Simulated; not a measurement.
# Angle-resolved view of the (110) face of zinc-blende AlAs (30-atom slab)

Wanted: the bands by layer, the work function or ionisation potential, and valence spectra of the (110) face of zinc-blende AlAs (30-atom slab).

Method: DFT, PBEsol, plane-wave PAW, scalar-relativistic; PAW set soft_1.

**1. The starting structure**

The cell holds 30 atoms: 15 As and 15 Al. Its edges and angles: a = 4.003 Å, b = 5.661 Å, c = 42.321 Å, α = 90.0°, β = 90.0°, γ = 90.0°. It derives from AlAs. How the cell was made: stoichiometric; both faces alike; atomic planes: 15. Regions: L1, 2 atoms (1 Al and 1 As); L2, 2 atoms (1 Al and 1 As); L3, 2 atoms (1 Al and 1 As); mid, 2 atoms (1 Al and 1 As); rest, 22 atoms (11 Al and 11 As). Vacuum lies along c.

**2. Relaxing the atoms**

The cut or typed positions aren't at rest, and spectra shift with geometry, so the relaxation comes first. 10 atoms are held to stand for the bulk.

File input.yaml:

```yaml
crystal:
  lattice:
    - [4.0029314883, 0.0, 0.0]
    - [0.0, 5.661, 0.0]
    - [0.0, 0.0, 42.3205204181]
  atoms:
    - { symbol: As, position: [0.5, 0.25, 0.834595607] }
    - { symbol: Al, position: [0.0, 0.0, 0.825143927] }
    - { symbol: Al, position: [0.5, 0.5, 0.783758195] }
    - { symbol: As, position: [0.0, 0.75, 0.783758195] }
    - { symbol: Al, position: [0.0, 0.0, 0.736465162] }
    - { symbol: As, position: [0.5, 0.25, 0.736465162] }
    - { symbol: Al, position: [0.5, 0.5, 0.68917213] }
    - { symbol: As, position: [0.0, 0.75, 0.68917213] }
    - { symbol: Al, position: [0.0, 0.0, 0.641879097] }
    - { symbol: As, position: [0.5, 0.25, 0.641879097] }
    - { symbol: Al, position: [0.5, 0.5, 0.594586065] }
    - { symbol: As, position: [0.0, 0.75, 0.594586065] }
    - { symbol: Al, position: [0.0, 0.0, 0.547293032] }
    - { symbol: As, position: [0.5, 0.25, 0.547293032] }
    - { symbol: Al, position: [0.5, 0.5, 0.5] }
    - { symbol: As, position: [0.0, 0.75, 0.5] }
    - { symbol: Al, position: [0.0, 0.0, 0.452706968] }
    - { symbol: As, position: [0.5, 0.25, 0.452706968] }
    - { symbol: Al, position: [0.5, 0.5, 0.405413935] }
    - { symbol: As, position: [0.0, 0.75, 0.405413935] }
    - { symbol: Al, position: [0.0, 0.0, 0.358120903] }
    - { symbol: As, position: [0.5, 0.25, 0.358120903] }
    - { symbol: Al, position: [0.5, 0.5, 0.31082787] }
    - { symbol: As, position: [0.0, 0.75, 0.31082787] }
    - { symbol: Al, position: [0.0, 0.0, 0.263534838] }
    - { symbol: As, position: [0.5, 0.25, 0.263534838] }
    - { symbol: Al, position: [0.5, 0.5, 0.216241805] }
    - { symbol: As, position: [0.0, 0.75, 0.216241805] }
    - { symbol: Al, position: [0.0, 0.0, 0.174856073] }
    - { symbol: As, position: [0.5, 0.25, 0.165404393] }
kpoints:
  mp_grid: { grid: [6, 4, 1] }
scf:
  occupations: { method: fermi_dirac, width: 0.02 }
  n_extra_bands: 22
hamiltonian:
  xc: pbesol
  pseudopotentials: { kind: paw, paw: { folder: soft_1 }, xc_functional: pbe }
output:
  forces: true
  write_potential: true
  volumetric_format: []
relax:
  f_tol: 0.03
  max_steps: 45
  constraints: [{ sites: [10, 11, 12, 13, 14, 15, 16, 17, 18, 19] }]
```

The run is started by

```sh
$ dft run input.yaml --threads 4 --pin off --max-ram 11264MiB --backend cpu --events-out ev --progress --plain --runs-dir out
```

Numbers of over 12 decimals in the logs are rounded to 6 here.

The program printed:

```text
scf.n_extra_bands = 22 over 135 filled bands (N_el = 270.0): the run solves 157 bands
Engine: dft, aarch64-unknown-linux-gnu
Pseudopotentials: kind: paw
Pseudopotential: As, paw, valence charge 15, recommended cutoff 420 eV (normal), soft_1/As.paw
Pseudopotential: Al, paw, valence charge 3, recommended cutoff 420 eV (normal), soft_1/Al.paw
Functional definition: PBEsol
  exchange = pbesol_x
  correlation = pbesol_c
Crystal: 30 atoms, lattice volume = 959.008 Å³
Basis set: ecut = 420 eV, 18875 PW (Γ), exchange–correlation on 54×80×576 points (8 copies of the dense FFT grid, shifted against one another)
Bands: 157, of which v1, the nominal top of the filled ones, is band 135 counted from 1 (134 counted from 0)
Symmetry: 4 space group operations
Space group: Pmm2 (ITA 25), of the structure as read, at distance tolerance 9.9e-5 Å
k-points: 12 of 24 (time reversal used)
Non-local potential: As, projectors of the file, l = 0: 2, l = 1: 2, l = 2: 3, l = 3: 1
Non-local potential: Al, projectors of the file, l = 0: 2, l = 1: 2, l = 2: 1
PAW form: soft (Blöchl's): semilocal exchange-correlation on the pseudo side does not see the compensation charge
PAW frozen core: As, regenerated for the run's functional, and the local potential with it (the file was generated under x = pbe(κ = 0.804, μ = 0.219515), c = pbe(β = 0.066725))
PAW frozen core: Al, regenerated for the run's functional, and the local potential with it (the file was generated under x = pbe(κ = 0.804, μ = 0.219515), c = pbe(β = 0.066725))
PAW one-centre angular grid: As, 590 points (default); XC on 64 Gauss nodes
PAW one-centre angular grid: Al, 110 points (default); XC on 64 Gauss nodes
Initial density: superposition of atomic densities (neutral atoms: chi_scale 0, normalization atom)
Initial wavefunctions: pseudopotential atomic-orbital guess
Functional: x = pbesol(κ = 0.804, μ = 0.123457), c = pbesol(β = 0.046)
SCF iter   1: F=—  HF=-80078.183117 eV  |F-HF|=—  |Δ(HF+E_count)|=         —  Δρ=3.32e-2  dr2=1.57e1  ethr=3.10e-3  ⟨swp⟩=7.0  Hψ=7464  notcnv=0  defer=8
preconditioner: auto → Resta (q_TF=auto, 2.209 Å⁻¹)  ε∞=3.6  [insulator: Δε(μ)=1.849 eV  Ē_g=8.135 eV  σ=0.020 eV  W_gap=1.00  n_scr=180 (ndim 8)  ℏωp=13.1 eV  f_vac=0.265  D(μ)=0.00/eV (n_scr^D=0)  ε∞_Penn≈3.6  vacuum switching on, ρ_ref=4.8e-3 e/Å³]
SCF iter   2: F=—  HF=-80074.499766 eV  |F-HF|=—  |Δ(HF+E_count)|=    3.68e0  Δρ=1.78e-2  dr2=3.89e0  ethr=3.10e-3  ⟨swp⟩=2.8  Hψ=2796  notcnv=0  defer=193
SCF iter   3: F=—  HF=-80073.436029 eV  |F-HF|=—  |Δ(HF+E_count)|=    1.06e0  Δρ=3.07e-3  dr2=1.58e-1  ethr=1.44e-3  ⟨swp⟩=3.8  Hψ=3284  notcnv=0  defer=193
SCF iter   4: F=—  HF=-80073.365850 eV  |F-HF|=—  |Δ(HF+E_count)|=   7.02e-2  Δρ=1.41e-3  dr2=3.20e-2  ethr=5.87e-5  ⟨swp⟩=3.9  Hψ=3485  notcnv=0  defer=193
SCF iter   5: F=—  HF=-80073.375699 eV  |F-HF|=—  |Δ(HF+E_count)|=   9.85e-3  Δρ=5.04e-4  dr2=1.99e-2  ethr=1.19e-5  ⟨swp⟩=2.9  Hψ=2651  notcnv=0  defer=194
SCF iter   6: F=—  HF=-80073.375326 eV  |F-HF|=—  |Δ(HF+E_count)|=   3.74e-4  Δρ=2.31e-4  dr2=1.09e-3  ethr=7.38e-6  ⟨swp⟩=3.1  Hψ=2139  notcnv=0  defer=194
SCF iter   7: F=—  HF=-80073.376154 eV  |F-HF|=—  |Δ(HF+E_count)|=   8.28e-4  Δρ=7.22e-5  dr2=1.83e-4  ethr=4.02e-7  ⟨swp⟩=2.0  Hψ=2603  notcnv=0  defer=194
SCF iter   8: F=—  HF=-80073.376202 eV  |F-HF|=—  |Δ(HF+E_count)|=   4.88e-5  Δρ=2.98e-5  dr2=4.52e-5  ethr=6.76e-8  ⟨swp⟩=2.0  Hψ=2530  notcnv=0  defer=194
SCF iter   9: F=-80073.376205 eV  HF=-80073.376203 eV  |F-HF|=1.41e-6  |Δ(HF+E_count)|=   1.05e-6  Δρ=9.07e-6  dr2=1.66e-6  ethr=8.33e-9  ⟨swp⟩=11.5  Hψ=16720  notcnv=0
SCF 1 converged in 9 iterations: F = -80073.376205 eV  dr2 = 1.66e-6
  greatest PAW one-centre occupation: 0.999 electrons in one spin orbital (limit 2), on the As atom at site 0 (counted from 0), in its partial waves of l = 2
relax step   1: F+E_penalty+E_count = -80073.37620479 eV  Δ(F+E_penalty+E_count) = +0.000e0 eV  max|allowed force component| = 2.481e0 eV/Å  Δτ_max = 0.0000 Å  (9 SCF iters, dr2 threshold 2.25e-5 eV, accepted)
Initial density: handed on by an earlier stage of this run
Initial wavefunctions: those handed on with the density
iter 1 solved again at ethr=6.39e-5 eV; its pass at ethr=3.10e-3 eV (dr2=1.73e-1 eV) is discarded
SCF iter   1: F=—  HF=-80074.238496 eV  |F-HF|=—  |Δ(HF+E_count)|=         —  Δρ=2.99e-3  dr2=1.77e-1  ethr=6.39e-5  ⟨swp⟩=1.9  Hψ=5891  notcnv=0  defer=195
preconditioner: auto → Resta (q_TF=auto, 2.209 Å⁻¹)  ε∞=3.8  [insulator: Δε(μ)=1.185 eV  Ē_g=7.800 eV  σ=0.020 eV  W_gap=1.00  n_scr=180 (ndim 8)  ℏωp=13.1 eV  f_vac=0.276  D(μ)=0.00/eV (n_scr^D=0)  ε∞_Penn≈3.8  vacuum switching on, ρ_ref=4.4e-3 e/Å³]
SCF iter   2: F=—  HF=-80074.219815 eV  |F-HF|=—  |Δ(HF+E_count)|=   1.87e-2  Δρ=1.68e-3  dr2=4.26e-2  ethr=6.39e-5  ⟨swp⟩=3.3  Hψ=2386  notcnv=0  defer=195
SCF iter   3: F=—  HF=-80074.220108 eV  |F-HF|=—  |Δ(HF+E_count)|=   2.92e-4  Δρ=6.81e-4  dr2=1.28e-2  ethr=1.58e-5  ⟨swp⟩=2.4  Hψ=2618  notcnv=0  defer=195
SCF iter   4: F=—  HF=-80074.220939 eV  |F-HF|=—  |Δ(HF+E_count)|=   8.32e-4  Δρ=2.12e-4  dr2=2.36e-3  ethr=4.74e-6  ⟨swp⟩=2.2  Hψ=2496  notcnv=0  defer=195
SCF iter   5: F=—  HF=-80074.221085 eV  |F-HF|=—  |Δ(HF+E_count)|=   1.46e-4  Δρ=7.38e-5  dr2=2.44e-4  ethr=8.73e-7  ⟨swp⟩=2.0  Hψ=2672  notcnv=0  defer=195
SCF iter   6: F=-80074.221140 eV  HF=-80074.221131 eV  |F-HF|=8.32e-6  |Δ(HF+E_count)|=   4.60e-5  Δρ=3.06e-5  dr2=2.32e-5  ethr=3.70e-8  ⟨swp⟩=10.0  Hψ=15452  notcnv=0
SCF 2 converged in 6 iterations: F = -80074.221140 eV  dr2 = 2.32e-5
  greatest PAW one-centre occupation: 0.999 electrons in one spin orbital (limit 2), on the As atom at site 29 (counted from 0), in its partial waves of l = 2
relax step   2: F+E_penalty+E_count = -80074.22113959 eV  Δ(F+E_penalty+E_count) = -8.449e-1 eV  max|allowed force component| = 7.174e-1 eV/Å  Δτ_max = 0.1949 Å  (6 SCF iters, dr2 threshold 1.00e-4 eV, accepted)
SCF iter   1: F=—  HF=-80074.419130 eV  |F-HF|=—  |Δ(HF+E_count)|=         —  Δρ=2.86e-3  dr2=1.15e-1  ethr=5.66e-4  ⟨swp⟩=3.8  Hψ=3672  notcnv=0  defer=181
preconditioner: auto → Resta (q_TF=auto, 2.209 Å⁻¹)  ε∞=3.8  [insulator: Δε(μ)=0.983 eV  Ē_g=7.800 eV  σ=0.020 eV  W_gap=1.00  n_scr=180 (ndim 8)  ℏωp=13.1 eV  f_vac=0.278  D(μ)=0.00/eV (n_scr^D=0)  ε∞_Penn≈3.8  vacuum switching on, ρ_ref=4.4e-3 e/Å³]
SCF iter   2: F=—  HF=-80074.407750 eV  |F-HF|=—  |Δ(HF+E_count)|=   1.14e-2  Δρ=1.56e-3  dr2=2.83e-2  ethr=4.24e-5  ⟨swp⟩=3.1  Hψ=2835  notcnv=0  defer=183
SCF iter   3: F=—  HF=-80074.411566 eV  |F-HF|=—  |Δ(HF+E_count)|=   3.82e-3  Δρ=4.01e-4  dr2=5.91e-3  ethr=1.05e-5  ⟨swp⟩=2.6  Hψ=2371  notcnv=0  defer=183
SCF iter   4: F=—  HF=-80074.412356 eV  |F-HF|=—  |Δ(HF+E_count)|=   7.90e-4  Δρ=1.74e-4  dr2=1.96e-3  ethr=2.19e-6  ⟨swp⟩=2.2  Hψ=2339  notcnv=0  defer=183
SCF iter   5: F=—  HF=-80074.412488 eV  |F-HF|=—  |Δ(HF+E_count)|=   1.32e-4  Δρ=6.13e-5  dr2=2.07e-4  ethr=7.24e-7  ⟨swp⟩=2.0  Hψ=2327  notcnv=0  defer=183
SCF iter   6: F=-80074.412532 eV  HF=-80074.412527 eV  |F-HF|=5.08e-6  |Δ(HF+E_count)|=   3.83e-5  Δρ=2.70e-5  dr2=2.40e-5  ethr=1.19e-8  ⟨swp⟩=10.0  Hψ=14959  notcnv=0
SCF 3 converged in 6 iterations: F = -80074.412532 eV  dr2 = 2.40e-5
relax step   3: F+E_penalty+E_count = -80074.41253183 eV  Δ(F+E_penalty+E_count) = -1.914e-1 eV  max|allowed force component| = 1.172e-1 eV/Å  Δτ_max = 0.1948 Å  (6 SCF iters, dr2 threshold 3.22e-5 eV, accepted)
SCF iter   1: F=—  HF=-80074.434219 eV  |F-HF|=—  |Δ(HF+E_count)|=         —  Δρ=2.20e-3  dr2=4.08e-2  ethr=1.68e-4  ⟨swp⟩=4.8  Hψ=3635  notcnv=0  defer=187
preconditioner: auto → Resta (q_TF=auto, 2.209 Å⁻¹)  ε∞=3.8  [insulator: Δε(μ)=0.896 eV  Ē_g=7.793 eV  σ=0.020 eV  W_gap=1.00  n_scr=180 (ndim 8)  ℏωp=13.1 eV  f_vac=0.277  D(μ)=0.00/eV (n_scr^D=0)  ε∞_Penn≈3.8  vacuum switching on, ρ_ref=4.4e-3 e/Å³]
SCF iter   2: F=—  HF=-80074.428628 eV  |F-HF|=—  |Δ(HF+E_count)|=   5.59e-3  Δρ=1.22e-3  dr2=1.26e-2  ethr=1.51e-5  ⟨swp⟩=1.9  Hψ=2324  notcnv=0  defer=187
SCF iter   3: F=—  HF=-80074.427157 eV  |F-HF|=—  |Δ(HF+E_count)|=   1.47e-3  Δρ=1.61e-4  dr2=2.27e-3  ethr=4.68e-6  ⟨swp⟩=2.2  Hψ=2410  notcnv=0  defer=187
SCF iter   4: F=—  HF=-80074.426963 eV  |F-HF|=—  |Δ(HF+E_count)|=   1.95e-4  Δρ=8.56e-5  dr2=1.09e-4  ethr=8.40e-7  ⟨swp⟩=2.1  Hψ=2033  notcnv=0  defer=187
SCF iter   5: F=—  HF=-80074.426997 eV  |F-HF|=—  |Δ(HF+E_count)|=   3.47e-5  Δρ=2.00e-5  dr2=8.93e-6  ethr=4.02e-8  ⟨swp⟩=2.0  Hψ=2399  notcnv=0  defer=187
SCF iter   6: F=—  HF=-80074.427119 eV  |F-HF|=—  |Δ(HF+E_count)|=   1.21e-4  Δρ=7.61e-6  dr2=1.19e-6  ethr=3.31e-9  ⟨swp⟩=2.0  Hψ=3487  notcnv=0  defer=187
SCF iter   7: F=—  HF=-80074.427119 eV  |F-HF|=—  |Δ(HF+E_count)|=   4.78e-7  Δρ=3.63e-6  dr2=2.72e-7  ethr=4.42e-10  ⟨swp⟩=2.0  Hψ=3317  notcnv=0  defer=187
SCF iter   8: F=-80074.427119 eV  HF=-80074.427119 eV  |F-HF|=2.78e-8  |Δ(HF+E_count)|=   1.50e-7  Δρ=1.16e-6  dr2=7.89e-8  ethr=3.70e-11  ⟨swp⟩=9.8  Hψ=12269  notcnv=0
SCF 4 converged in 8 iterations: F = -80074.427119 eV  dr2 = 7.89e-8
relax step   4: F+E_penalty+E_count = -80074.42711911 eV  Δ(F+E_penalty+E_count) = -1.459e-2 eV  max|allowed force component| = 5.038e-2 eV/Å  Δτ_max = 0.0789 Å  (8 SCF iters, accepted)
SCF iter   1: F=—  HF=-80074.429252 eV  |F-HF|=—  |Δ(HF+E_count)|=         —  Δρ=7.33e-4  dr2=5.35e-3  ethr=1.96e-5  ⟨swp⟩=3.5  Hψ=3307  notcnv=0  defer=186
preconditioner: auto → Resta (q_TF=auto, 2.209 Å⁻¹)  ε∞=3.8  [insulator: Δε(μ)=0.893 eV  Ē_g=7.792 eV  σ=0.020 eV  W_gap=1.00  n_scr=180 (ndim 8)  ℏωp=13.1 eV  f_vac=0.276  D(μ)=0.00/eV (n_scr^D=0)  ε∞_Penn≈3.8  vacuum switching on, ρ_ref=4.4e-3 e/Å³]
SCF iter   2: F=—  HF=-80074.428517 eV  |F-HF|=—  |Δ(HF+E_count)|=   7.35e-4  Δρ=4.12e-4  dr2=1.47e-3  ethr=1.98e-6  ⟨swp⟩=1.0  Hψ=2172  notcnv=0  defer=186
SCF iter   3: F=—  HF=-80074.428369 eV  |F-HF|=—  |Δ(HF+E_count)|=   1.48e-4  Δρ=8.62e-5  dr2=8.93e-4  ethr=5.43e-7  ⟨swp⟩=2.0  Hψ=2288  notcnv=0  defer=186
SCF iter   4: F=—  HF=-80074.428285 eV  |F-HF|=—  |Δ(HF+E_count)|=   8.39e-5  Δρ=2.91e-5  dr2=1.20e-5  ethr=3.31e-7  ⟨swp⟩=2.0  Hψ=2016  notcnv=0  defer=186
SCF iter   5: F=—  HF=-80074.428406 eV  |F-HF|=—  |Δ(HF+E_count)|=   1.21e-4  Δρ=1.07e-5  dr2=1.24e-6  ethr=4.45e-9  ⟨swp⟩=2.1  Hψ=2582  notcnv=0  defer=186
SCF iter   6: F=—  HF=-80074.428407 eV  |F-HF|=—  |Δ(HF+E_count)|=   4.41e-7  Δρ=2.45e-6  dr2=1.83e-7  ethr=4.58e-10  ⟨swp⟩=2.0  Hψ=2556  notcnv=0  defer=186
SCF iter   7: F=-80074.428407 eV  HF=-80074.428407 eV  |F-HF|=9.12e-9  |Δ(HF+E_count)|=   2.14e-8  Δρ=1.16e-6  dr2=2.93e-8  ethr=3.70e-11  ⟨swp⟩=9.3  Hψ=12046  notcnv=0
SCF 5 converged in 7 iterations: F = -80074.428407 eV  dr2 = 2.93e-8
relax step   5: F+E_penalty+E_count = -80074.42840659 eV  Δ(F+E_penalty+E_count) = -1.287e-3 eV  max|allowed force component| = 3.559e-2 eV/Å  Δτ_max = 0.0281 Å  (7 SCF iters, accepted)
SCF iter   1: F=—  HF=-80074.428907 eV  |F-HF|=—  |Δ(HF+E_count)|=         —  Δρ=2.35e-4  dr2=8.05e-4  ethr=2.14e-6  ⟨swp⟩=3.0  Hψ=3110  notcnv=0  defer=188
preconditioner: auto → Resta (q_TF=auto, 2.209 Å⁻¹)  ε∞=3.8  [insulator: Δε(μ)=0.880 eV  Ē_g=7.792 eV  σ=0.020 eV  W_gap=1.00  n_scr=180 (ndim 8)  ℏωp=13.1 eV  f_vac=0.276  D(μ)=0.00/eV (n_scr^D=0)  ε∞_Penn≈3.8  vacuum switching on, ρ_ref=4.4e-3 e/Å³]
SCF iter   2: F=—  HF=-80074.428789 eV  |F-HF|=—  |Δ(HF+E_count)|=   1.18e-4  Δρ=1.29e-4  dr2=1.71e-4  ethr=2.98e-7  ⟨swp⟩=1.9  Hψ=2335  notcnv=0  defer=188
SCF iter   3: F=—  HF=-80074.428769 eV  |F-HF|=—  |Δ(HF+E_count)|=   2.07e-5  Δρ=3.91e-5  dr2=7.59e-5  ethr=6.32e-8  ⟨swp⟩=2.0  Hψ=2260  notcnv=0  defer=188
SCF iter   4: F=—  HF=-80074.428877 eV  |F-HF|=—  |Δ(HF+E_count)|=   1.08e-4  Δρ=1.23e-5  dr2=3.37e-6  ethr=2.81e-8  ⟨swp⟩=2.0  Hψ=2032  notcnv=0  defer=188
SCF iter   5: F=—  HF=-80074.428878 eV  |F-HF|=—  |Δ(HF+E_count)|=   4.14e-7  Δρ=4.20e-6  dr2=4.21e-7  ethr=1.25e-9  ⟨swp⟩=2.0  Hψ=2341  notcnv=0  defer=188
SCF iter   6: F=-80074.428878 eV  HF=-80074.428878 eV  |F-HF|=1.56e-8  |Δ(HF+E_count)|=   1.37e-7  Δρ=1.46e-6  dr2=6.72e-8  ethr=3.70e-11  ⟨swp⟩=10.0  Hψ=12324  notcnv=0
SCF 6 converged in 6 iterations: F = -80074.428878 eV  dr2 = 6.72e-8
relax step   6: F+E_penalty+E_count = -80074.42887765 eV  Δ(F+E_penalty+E_count) = -4.711e-4 eV  max|allowed force component| = 4.536e-3 eV/Å  Δτ_max = 0.0102 Å  (6 SCF iters, accepted)
NSCF: frozen V_eff on 12 k-points
the band table was solved once a step of the walk had ended and its energy, with any forces and stress, was formed, with the checks that follow a solve (8892 applications of the Hamiltonian). They found nothing against the state; the energy, forces and stress were not computed again (output.eigenvalues in the input reference)
WARN: The output density's exchange-correlation potential varies sharply where the density is thin. Do not read a vacuum level from v_tot or v_xc, or from such a field of the output density. On a cell that repeats whose density bears no net charge and no dipole along the vacuum's axis use v_es (v_loc + v_h of the components); under efield.dipole_correction with no amplitude use v_es + v_field, which holds any externa [...]
SCF converged after 6 iterations
Free energy (F): -80074.428878 eV
Harris-Foulkes:  -80074.428878 eV  (|F-HF|=1.56e-8)
Internal energy: -80074.428878 eV  (E = F + TS)
E sigma→0 (E₀):  -80074.428878 eV
Fermi energy:    3.172265 eV
--- Per-component energies (eV) ---
  E_band       = -4973.437884
  E_kinetic    = 1805.467079
  E_local      = -206035.132529  (includes V_loc(G=0)·N_el)
  E_nonlocal   = -5726.788864
  E_hartree    = 104139.582584
  E_xc         = -1607.201044
  E_vxc        = -1541.707655  (∫ρ·V_xc dr)
  E_paw        = -36420.217257  (= ΣΔE_a)
  E_vpaw       = -1754.454077  (= ΣTr[D̂ρ^β])
  E_aug_tail   = -0.000102  (compensation charges beyond the density's cutoff)
  E_ewald      = 63755.077717
  E_core_change = 14.783539  (= ΣΔE_core)
  E_smearing   = -0.000000  (= −TS)
  E_closure    = 0.000000  (closes the sum)
  Σ components = -80074.428878   (vs F -80074.428878, Δ=0.00e0)
--- Forces (eV/Å), atoms counted from 1 ---
  atom   1  As    -0.00000000    -0.00120143     0.00034357
  atom   2  Al     0.00000000     0.00129858    -0.00083021
  atom   3  Al     0.00000000    -0.00205535     0.00259904
  atom   4  As     0.00000000     0.00292661    -0.00042876
  atom   5  Al    -0.00000000     0.00279140     0.00376030
  atom   6  As     0.00000000     0.00135500    -0.00453649
  atom   7  Al     0.00000000    -0.00329158     0.00103603
  atom   8  As     0.00000000    -0.00080380    -0.00291348
  atom   9  Al     0.00000000     0.00164330     0.00101605
  atom  10  As     0.00000000     0.00110851    -0.00101947
  atom  11  Al     0.00000000    -0.00889239     0.05074656
  atom  12  As    -0.00000000     0.01038521     0.01179076
  atom  13  Al     0.00000000    -0.00240896     0.00363664
  atom  14  As     0.00000000    -0.00641995     0.00519424
  atom  15  Al     0.00000000     0.00848911     0.00000000
  atom  16  As     0.00000000    -0.00146294    -0.00000000
  atom  17  Al     0.00000000    -0.00240896    -0.00363664
  atom  18  As     0.00000000    -0.00641995    -0.00519424
  atom  19  Al     0.00000000    -0.00889239    -0.05074656
  atom  20  As    -0.00000000     0.01038521    -0.01179076
  atom  21  Al     0.00000000     0.00164330    -0.00101605
  atom  22  As     0.00000000     0.00110851     0.00101947
  atom  23  Al     0.00000000    -0.00329158    -0.00103603
  atom  24  As     0.00000000    -0.00080380     0.00291348
  atom  25  Al    -0.00000000     0.00279140    -0.00376030
  atom  26  As     0.00000000     0.00135500     0.00453649
  atom  27  Al     0.00000000    -0.00205535    -0.00259904
  atom  28  As     0.00000000     0.00292661     0.00042876
  atom  29  Al     0.00000000     0.00129858     0.00083021
  atom  30  As    -0.00000000    -0.00120143    -0.00034357
  max |Σ_I F_I| component: 1.04e-4 eV/Å
--- Band table (eV; the first three rows and the last of 12) ---
  k-point 0: bands = [... 131 lower, 2.6569, 2.6626, 2.7187, 2.7272, 4.1183, 4.2831, 4.4635, 4.6649, ... 18 higher]
  k-point 1: bands = [... 131 lower, 2.2927, 2.2989, 2.4078, 2.4086, 4.4319, 4.5698, 4.7737, 5.0193, ... 18 higher]
  k-point 2: bands = [... 131 lower, 1.9797, 1.9828, 2.1904, 2.1963, 4.7139, 4.7634, 4.8729, 5.0156, ... 18 higher]
  k-point 11: bands = [... 131 lower, 1.8535, 1.8867, 2.1814, 2.2114, 4.5221, 4.6112, 4.9648, 5.2632, ... 18 higher]
--- Relaxed structure (6 steps of the walk, 6 accepted, 0 SCFs on fresh bases) ---
  F+E_penalty+E_count = -80074.42887765 eV   max|allowed force component| = 4.536e-3 eV/Å
  atoms:
    - { symbol: As, position: [0.5, 0.280257, 0.837472] }
    - { symbol: Al, position: [0, 0.076766, 0.820112] }
    - { symbol: Al, position: [0.5, 0.493764, 0.786840] }
    - { symbol: As, position: [0.0, 0.745376, 0.783923] }
    - { symbol: Al, position: [0, -0.000764286, 0.736414] }
    - { symbol: As, position: [0.5, 0.252547, 0.737802] }
    - { symbol: Al, position: [0.5, 0.498639, 0.689936] }
    - { symbol: As, position: [0, 0.749365, 0.689203] }
    - { symbol: Al, position: [0, 0.000304353, 0.641937] }
    - { symbol: As, position: [0.5, 0.250891, 0.642189] }
    - { symbol: Al, position: [0.5, 0.500000, 0.594586065] }
    - { symbol: As, position: [0.0, 0.750000, 0.594586065] }
    - { symbol: Al, position: [0.0, 0.0, 0.547293032] }
    - { symbol: As, position: [0.5, 0.250000, 0.547293032] }
    - { symbol: Al, position: [0.5, 0.500000, 0.5] }
    - { symbol: As, position: [0.0, 0.750000, 0.5] }
    - { symbol: Al, position: [0.0, 0.0, 0.452707] }
    - { symbol: As, position: [0.5, 0.250000, 0.452707] }
    - { symbol: Al, position: [0.5, 0.500000, 0.405413935] }
    - { symbol: As, position: [0.0, 0.750000, 0.405413935] }
    - { symbol: Al, position: [0, 0.000304353, 0.358063] }
    - { symbol: As, position: [0.5, 0.250891, 0.357811] }
    - { symbol: Al, position: [0.5, 0.498639, 0.310064] }
    - { symbol: As, position: [0, 0.749365, 0.310797] }
    - { symbol: Al, position: [0, -0.000764286, 0.263586] }
    - { symbol: As, position: [0.5, 0.252547, 0.262198] }
    - { symbol: Al, position: [0.5, 0.493764, 0.213160] }
    - { symbol: As, position: [0, 0.745376, 0.216077] }
    - { symbol: Al, position: [0, 0.076766, 0.179888] }
    - { symbol: As, position: [0.5, 0.280257, 0.162528] }
```

Elapsed: 5.6 min, on 4 threads of Arm Neoverse V1, shared host; peak memory 3.3 GiB; 22 min of CPU time.

[end of part 1 of 3]

[Logs are printed without paths, hosts, clocks, repeated set-up lines and the standing remarks that a program may print on its own settings, such as how far it seeks lower states.]

[Hosts, paths, dates, database ids (printed as entryN), source tags and the programs' standing remarks are cut or masked in the printed files.]

[Maps of the electrostatic potential energy from the program leave out the sawtooth potential of an applied field or a dipole correction, so their vacuum need not be flat; work functions include it.]
